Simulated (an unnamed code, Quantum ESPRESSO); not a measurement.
## Be3Bi (Pm-3m): faulty phonon inputs

Aim: a sound run on Be3Bi (Pm-3m), then inputs with one fault each.

Program: Quantum ESPRESSO 7.5. Level of theory: DFT LDA, scalar-relativistic, plane waves, PseudoDojo norm-conserving pseudopotentials. Results are calculated unless marked as measured.

The structure was built from a prototype and need not be the compound's stable phase.

## 1. Starting point

The structure is cubic, space group Pm-3m (No. 221). The conventional cell has a = 3.839 Å, b = 3.839 Å, c = 3.839 Å, α = 90.00°, β = 90.00°, γ = 90.00°. Nearest to Bi lie 12 Be at 2.71 Å. Nearest to Be lie 4 Bi at 2.71 Å and 8 Be at 2.71 Å. Farther neighbours are not listed.

## 2. Ground state

The response is built on this ground state, so it is converged far tighter than an energy would need. Occupations are smeared.

scf.in

```
 &control
    calculation='scf',
    prefix='x',
    outdir='./tmp',
    pseudo_dir='./pseudo',
    tprnfor=.true.,
    tstress=.true.,
 /
 &system
    ibrav=1,
    celldm(1)=7.25388117,
    nat=4,
    ntyp=2,
    ecutwfc=88.0,
    occupations='smearing',
    smearing='mv',
    degauss=0.02,
 /
 &electrons
    conv_thr=1.0d-12,
    mixing_beta=0.7,
    electron_maxstep=100,
 /
ATOMIC_SPECIES
 Bi    208.9804  Bi.upf
 Be      9.0122  Be.upf
ATOMIC_POSITIONS crystal
 Bi     0.000000000   0.000000000   0.000000000
 Be     0.000000000   0.500000000   0.500000000
 Be     0.500000000   0.000000000   0.500000000
 Be     0.500000000   0.500000000   0.000000000
K_POINTS automatic
 8 8 8 0 0 0
```

Run with:

```bash
OMP_NUM_THREADS=1 mpirun -n 4 pw.x -nk 4 -in scf.in > scf.out
```

The program printed:

```text
[banners, grids, parts of the stress and lines that vanish by symmetry left out]
Program PWSCF v.7.5
     bravais-lattice index     =            1
     lattice parameter (alat)  =       7.2539  a.u.
[...]
kinetic-energy cutoff     =      88.0000  Ry
     charge density cutoff     =     352.0000  Ry
     scf convergence threshold =      1.0E-12
[...]
Exchange-correlation= SLA  PW   NOGX NOGC
                           (   1   4   0   0   0   0   0)
[...]
48 Sym. Ops., with inversion, found
[...]
number of k points=    35  Marzari-Vanderbilt smearing, width (Ry)=  0.0200
[...]
End of self-consistent calculation
[...]
the Fermi energy is    10.8540 ev
!    total energy              =    -246.55947961 Ry
[...]
convergence has been achieved in  11 iterations
[...]
atom    1 type  1   force =     0.00000000    0.00000000    0.00000000
     atom    2 type  2   force =     0.00000000    0.00000000    0.00000000
     atom    3 type  2   force =     0.00000000    0.00000000    0.00000000
     atom    4 type  2   force =     0.00000000    0.00000000    0.00000000
     Total force =     0.000000     Total SCF correction =     0.000000
[...]
total   stress  (Ry/bohr**3)                   (kbar)     P=       -0.14
[...]
XML data file, charge density, pseudopotentials, collected wavefunctions

   JOB DONE.
```

Run time: 14 s. Hardware: 4 MPI ranks of Arm Neoverse V2, shared host; 56 s of CPU time.

Numbers from this step:

```yaml
volume_per_atom: 14.14 Å³
pressure: -0.01400 GPa
gap_on_the_k_mesh: 0 eV
```

The cell stands at -0.014 GPa, close enough for phonons.

## 3. Linear response at Γ

At q = 0 one unit cell holds all displacements; symmetry groups them into irreducible representations that are solved one by one. With smeared occupations no response to a homogeneous field can be asked.

ph.in

```
phonons
 &inputph
    prefix='x',
    outdir='./tmp',
    fildyn='g.dyn',
    tr2_ph=1.0d-18,
    alpha_mix(1)=0.4,
    nmix_ph=8,
 /
0.000000000000 0.000000000000 0.000000000000
```

Run with:

```bash
OMP_NUM_THREADS=1 mpirun -n 4 ph.x -nk 4 -in ph.in > ph.out
```

The program printed:

```text
[banners, grids, parts of the stress and lines that vanish by symmetry left out]
[banner, memory and clock lines left out]
Program PHONON v.7.5

     ./tmp/x.save/

     IMPORTANT: XC functional enforced from input :
     Exchange-correlation= PW
                           (   1   4   0   0   0   0   0)
     Any further DFT definition will be discarded
     Please, verify this is what you really want

     G-vector sticks info

     Reading collected, re-writing distributed wavefunctions in ./tmp/

     Number and degeneracy of irreps per q-point
       N         xq(1)         xq(2)         xq(3)   N irreps
       1   0.000000000   0.000000000   0.000000000       4
        3   3   3   3

     Calculation of q =    0.0000000   0.0000000   0.0000000

     phonons

     bravais-lattice index     =            1
     lattice parameter (alat)  =       7.2539  a.u.
     unit-cell volume          =     381.6905 (a.u.)^3
     number of atoms/cell      =            4
     number of atomic types    =            2
     kinetic-energy cut-off    =      88.0000  Ry
     charge density cut-off    =     352.0000  Ry
     convergence threshold     =      1.0E-18
     beta                      =       0.4000
     number of iterations used =            8
     Exchange-correlation= PW
                           (   1   4   0   0   0   0   0)

     celldm(1)=    7.25388  celldm(2)=    0.00000  celldm(3)=    0.00000
     celldm(4)=    0.00000  celldm(5)=    0.00000  celldm(6)=    0.00000

     crystal axes: (cart. coord. in units of alat)
               a(1) = (  1.0000  0.0000  0.0000 )
               a(2) = (  0.0000  1.0000  0.0000 )
               a(3) = (  0.0000  0.0000  1.0000 )

     reciprocal axes: (cart. coord. in units 2 pi/alat)
               b(1) = (  1.0000  0.0000  0.0000 )
               b(2) = (  0.0000  1.0000  0.0000 )
               b(3) = (  0.0000  0.0000  1.0000 )

     Atoms inside the unit cell:

     Cartesian axes

     site n.  atom      mass           positions (alat units)
        1  Bi    208.9804   tau(    1) = (    0.00000    0.00000    0.00000  )
        2  Be      9.0122   tau(    2) = (    0.00000    0.50000    0.50000  )
        3  Be      9.0122   tau(    3) = (    0.50000    0.00000    0.50000  )
        4  Be      9.0122   tau(    4) = (    0.50000    0.50000    0.00000  )

     Computing dynamical matrix for
                    q = (   0.0000000   0.0000000   0.0000000 )

     49 Sym.Ops. (with q -> -q+G )

     G cutoff =  469.1630  (  42691 G-vectors)     FFT grid: ( 45, 45, 45)

     number of k points=    35  Marzari-Vanderbilt smearing, width (Ry)=  0.0200
                       cart. coord. in units 2pi/alat
        k(    1) = (   0.0000000   0.0000000   0.0000000), wk =   0.0039062
        k(    2) = (   0.0000000   0.0000000   0.1250000), wk =   0.0234375
        k(    3) = (   0.0000000   0.0000000   0.2500000), wk =   0.0234375
        [... further k-points left out ...]

     PseudoPot. # 1 for Bi read from file:
     ./pseudo/Bi.upf
     Pseudo is Norm-conserving + core correction, Zval = 15.0
     Using radial grid of 1454 points,  6 beta functions with:
                l(1) =   0
                l(2) =   0
                l(3) =   1
                l(4) =   1
                l(5) =   2
                l(6) =   2

     PseudoPot. # 2 for Be read from file:
     ./pseudo/Be.upf
     Pseudo is Norm-conserving, Zval =  4.0
     Using radial grid of 1358 points,  4 beta functions with:
                l(1) =   0
                l(2) =   0
                l(3) =   1
                l(4) =   1

     Mode symmetry, O_h (m-3m)  point group:

     Atomic displacements:
     There are    4 irreducible representations

     Representation     1      3 modes -  To be done

     Representation     2      3 modes -  To be done

     Representation     3      3 modes -  To be done

     Representation     4      3 modes -  To be done

     Alpha used in Ewald sum =   2.8000

     Representation #   1 modes #   1   2   3

     Self-consistent Calculation
      iter #   1   av.it.:   6.8
      thresh= 1.000E-02 alpha_mix =  0.400 |ddv_scf|^2 =  3.096E-07
      iter #   2   av.it.:  13.6
      thresh= 5.564E-05 alpha_mix =  0.400 |ddv_scf|^2 =  1.434E-08
      iter #   3   av.it.:  14.1
      thresh= 1.197E-05 alpha_mix =  0.400 |ddv_scf|^2 =  2.005E-09
      iter #   4   av.it.:  14.4
      thresh= 4.478E-06 alpha_mix =  0.400 |ddv_scf|^2 =  1.280E-10
      iter #   5   av.it.:  14.5
      thresh= 1.131E-06 alpha_mix =  0.400 |ddv_scf|^2 =  1.133E-12
      iter #   6   av.it.:  14.6
      thresh= 1.064E-07 alpha_mix =  0.400 |ddv_scf|^2 =  2.177E-14
      iter #   7   av.it.:  14.3
      thresh= 1.475E-08 alpha_mix =  0.400 |ddv_scf|^2 =  3.008E-15
      iter #   8   av.it.:  14.9
      thresh= 5.485E-09 alpha_mix =  0.400 |ddv_scf|^2 =  2.014E-17
      iter #   9   av.it.:  15.1
      thresh= 4.488E-10 alpha_mix =  0.400 |ddv_scf|^2 =  3.092E-19

     End of self-consistent calculation

     Convergence has been achieved

     Representation #   2 modes #   4   5   6

     Self-consistent Calculation
      iter #   1   av.it.:   5.8
      thresh= 1.000E-02 alpha_mix =  0.400 |ddv_scf|^2 =  1.183E-07
      iter #   2   av.it.:  13.0
      thresh= 3.440E-05 alpha_mix =  0.400 |ddv_scf|^2 =  1.495E-08
      iter #   3   av.it.:  13.6
      thresh= 1.223E-05 alpha_mix =  0.400 |ddv_scf|^2 =  1.441E-09
      iter #   4   av.it.:  13.6
      thresh= 3.796E-06 alpha_mix =  0.400 |ddv_scf|^2 =  7.061E-11
      iter #   5   av.it.:  14.2
      thresh= 8.403E-07 alpha_mix =  0.400 |ddv_scf|^2 =  2.700E-12
[...]
End of self-consistent calculation

     Convergence has been achieved

     Representation #   3 modes #   7   8   9

     Self-consistent Calculation
[...]
End of self-consistent calculation

     Convergence has been achieved

     Representation #   4 modes #  10  11  12

     Self-consistent Calculation
[...]
iter #   2   av.it.:  13.2
      thresh= 2.851E-05 alpha_mix =  0.400 |ddv_scf|^2 =  1.632E-08
      iter #   3   av.it.:  14.2
      thresh= 1.277E-05 alpha_mix =  0.400 |ddv_scf|^2 =  3.120E-10
      iter #   4   av.it.:  14.6
      thresh= 1.766E-06 alpha_mix =  0.400 |ddv_scf|^2 =  5.418E-13
      iter #   5   av.it.:  14.2
      thresh= 7.361E-08 alpha_mix =  0.400 |ddv_scf|^2 =  1.553E-13
      iter #   6   av.it.:  14.8
      thresh= 3.940E-08 alpha_mix =  0.400 |ddv_scf|^2 =  7.455E-16
      iter #   7   av.it.:  15.5
      thresh= 2.730E-09 alpha_mix =  0.400 |ddv_scf|^2 =  2.045E-18
      iter #   8   av.it.:  15.4
      thresh= 1.430E-10 alpha_mix =  0.400 |ddv_scf|^2 =  9.919E-20

     End of self-consistent calculation

     Convergence has been achieved

     Number of q in the star =    1
     List of q in the star:
          1   0.000000000   0.000000000   0.000000000

     Diagonalizing the dynamical matrix

     q = (    0.000000000   0.000000000   0.000000000 )

 **************************************************************************
     freq (    1) =      -8.019823 [THz] =    -267.512505 [cm-1]
     freq (    2) =      -8.019823 [THz] =    -267.512505 [cm-1]
     freq (    3) =      -8.019823 [THz] =    -267.512505 [cm-1]
     freq (    4) =       0.034164 [THz] =       1.139590 [cm-1]
     freq (    5) =       0.034164 [THz] =       1.139590 [cm-1]
     freq (    6) =       0.034164 [THz] =       1.139590 [cm-1]
     freq (    7) =       6.176882 [THz] =     206.038612 [cm-1]
     freq (    8) =       6.176882 [THz] =     206.038612 [cm-1]
     freq (    9) =       6.176882 [THz] =     206.038612 [cm-1]
     freq (   10) =       8.874403 [THz] =     296.018215 [cm-1]
     freq (   11) =       8.874403 [THz] =     296.018215 [cm-1]
     freq (   12) =       8.874403 [THz] =     296.018215 [cm-1]
 **************************************************************************

     Mode symmetry, O_h (m-3m)  point group:

     freq (   1-   3) =       -267.5  [cm-1]   --> T_1u G_15  G_4- I
     freq (   4-   6) =          1.1  [cm-1]   --> T_1u G_15  G_4- I
     freq (   7-   9) =        206.0  [cm-1]   --> T_2u G_25  G_5-
     freq (  10-  12) =        296.0  [cm-1]   --> T_1u G_15  G_4- I
```

The job ended after 6.2 min (4 MPI ranks).

This step gave:

- largest acoustic frequency at the zone centre before the sum rule: 1.14 cm⁻¹
- highest optical zone-centre mode (no LO-TO term): 296.0 cm⁻¹
- lowest optical zone-centre mode: -267.5 cm⁻¹

The acoustic modes at Γ come out as far as 1.1 cm⁻¹ from zero, where they should vanish, a small numerical error. The lowest optical mode is imaginary, 268i cm⁻¹, an instability at this level and on this k mesh.

## 4. Self-consistent run for the response: a misspelt card

A fault is put into the input on purpose.

scf.in: that of step 2 with these lines changed.

```diff
@@ -19,5 +19,5 @@
  &electrons
-    conv_thr=1.0d-12,
+    conv_thr=1.0d-10,
     mixing_beta=0.7,
-    electron_maxstep=100,
+    electron_maxstep=60,
  /
@@ -26,3 +26,3 @@
  Be      9.0122  Be.upf
-ATOMIC_POSITIONS crystal
+ATOMIC_POSITION crystal
  Bi     0.000000000   0.000000000   0.000000000
```

Run with:

```bash
OMP_NUM_THREADS=1 mpirun -n 4 pw.x -nk 4 -in scf.in > scf.out
```

The program printed:

```text
[banner, memory and clock lines left out]
Program PWSCF v.7.5

Warning: card ATOMIC_POSITION CRYSTAL ignored
Warning: card  BI     0.000000000   0.000000000   0.000000000 ignored
Warning: card  BE     0.000000000   0.500000000   0.500000000 ignored
Warning: card  BE     0.500000000   0.000000000   0.500000000 ignored
Warning: card  BE     0.500000000   0.500000000   0.000000000 ignored

 %%%%%%%%%%%%%%%%%%%%%%%%%%%%%%%%%%%%%%%%%%%%%%%%%%%%%%%%%%%%%%%%%%%%%%%%%%%%%%
     Error in routine pos_iosys (1):
     atomic position info missing
 %%%%%%%%%%%%%%%%%%%%%%%%%%%%%%%%%%%%%%%%%%%%%%%%%%%%%%%%%%%%%%%%%%%%%%%%%%%%%%

     stopping ...
```

The job ended after 0.59 s (4 MPI ranks).

The program refused the input: “Error in routine pos_iosys (1): atomic position info missing”.

The fault: a misspelt card.

Card names are matched letter by letter.

## 5. Ground state: an atom off its rest

scf.in: that of step 4 with these lines changed.

```diff
@@ -26,4 +26,4 @@
  Be      9.0122  Be.upf
-ATOMIC_POSITION crystal
- Bi     0.000000000   0.000000000   0.000000000
+ATOMIC_POSITIONS crystal
+ Bi     0.039076863   0.013025621   0.000000000
  Be     0.000000000   0.500000000   0.500000000
```

The program printed:

```text
[banners, grids, parts of the stress and lines that vanish by symmetry left out]
[banner, memory and clock lines left out]
Program PWSCF v.7.5

[...]
kinetic-energy cutoff     =      88.0000  Ry
     charge density cutoff     =     352.0000  Ry
     scf convergence threshold =      1.0E-10
[...]
Exchange-correlation= SLA  PW   NOGX NOGC
                           (   1   4   0   0   0   0   0)
[...]
2 Sym. Ops. (no inversion) found
[...]
number of k points=   170  Marzari-Vanderbilt smearing, width (Ry)=  0.0200
[...]
c_bands:  1 eigenvalues not converged
[...]
End of self-consistent calculation
[...]
the Fermi energy is    10.8393 ev
!    total energy              =    -246.55524711 Ry
[...]
convergence has been achieved in   9 iterations
[...]
atom    1 type  1   force =    -0.02708086   -0.00953209    0.00000000
     atom    2 type  2   force =    -0.00830131    0.00573732    0.00000000
     atom    3 type  2   force =     0.01753744   -0.00285922    0.00000000
     atom    4 type  2   force =     0.01784473    0.00665398    0.00000000
     Total force =     0.040056     Total SCF correction =     0.000016
[...]
total   stress  (Ry/bohr**3)                   (kbar)     P=        5.65
[...]
XML data file, charge density, pseudopotentials, collected wavefunctions
```

The job ended after 55 s (4 MPI ranks).

The run ended normally, but on settings that are not sound.

The fault: an atom off its rest; the pressure is 0.5653 GPa against -0.01400 GPa in the sound run.

Away from a minimum forces act and symmetry drops; the atoms have to be relaxed first.

## 6. Zone-centre response: an atom off its rest

The response is run on the faulty ground state of the step before.

It starts from a fresh copy of the ground state of step 5.

ph.in: that of step 3 with these lines changed.

```diff
@@ -4,3 +4,3 @@
     outdir='./tmp',
-    fildyn='g.dyn',
+    fildyn='b.dyn',
     tr2_ph=1.0d-18,
@@ -8,2 +8,3 @@
     nmix_ph=8,
+    niter_ph=50,
  /
```

Run with:

```bash
OMP_NUM_THREADS=1 mpirun -n 4 ph.x -nk 4 -in ph.in > ph.out
```

The program printed:

```text
[banners, grids, parts of the stress and lines that vanish by symmetry left out]
[banner, memory and clock lines left out]
Program PHONON v.7.5

[...]
Exchange-correlation= PW
                           (   1   4   0   0   0   0   0)
[...]
kinetic-energy cut-off    =      88.0000  Ry
     charge density cut-off    =     352.0000  Ry
     convergence threshold     =      1.0E-18
[...]
Exchange-correlation= PW
                           (   1   4   0   0   0   0   0)
[...]
q = (   0.0000000   0.0000000   0.0000000 )
      3 Sym.Ops. (with q -> -q+G )
     G cutoff =  469.1630  (  42691 G-vectors)     FFT grid: ( 45, 45, 45)
     number of k points=   170  Marzari-Vanderbilt smearing, width (Ry)=  0.0200
[...]
Mode symmetry, C_s (m)     point group:
[...]
Representation #   1 mode #   1
[...]
End of self-consistent calculation
     Convergence has been achieved
     Representation #   2 mode #   2
[...]
iter #   3   av.it.:  12.7
      thresh= 3.713E-05 alpha_mix =  0.400 |ddv_scf|^2 =  1.590E-08
```

The job ended after 4 min (4 MPI ranks).

The run was cut off at its time limit.

The fault: an atom off its rest.

Away from a minimum forces act and symmetry drops; the atoms have to be relaxed first.

## 7. Summary of results

| Property | Result |
| --- | --- |
| A misspelt card (pw.x) | refused: Error in routine pos_iosys (1): atomic position info missing |
| An atom off its rest (pw.x) | ran to the end; the pressure is 0.5653 GPa against -0.01400 GPa in the sound run |
| An atom off its rest (ph.x) | cut off at the time limit |

**Reading.** An error message ends the chain for a misspelt card. With an atom off its rest the run met its time limit without a result.

[Host names and launcher messages were left out of these logs when they were recorded.]

[Logs are printed without paths, hosts, clocks, repeated set-up lines and the standing remarks that a program may print on its own settings, such as how far it seeks lower states.]

[Hosts, paths, dates, database ids (printed as entryN), source tags and the programs' standing remarks are cut or masked in the printed files.]
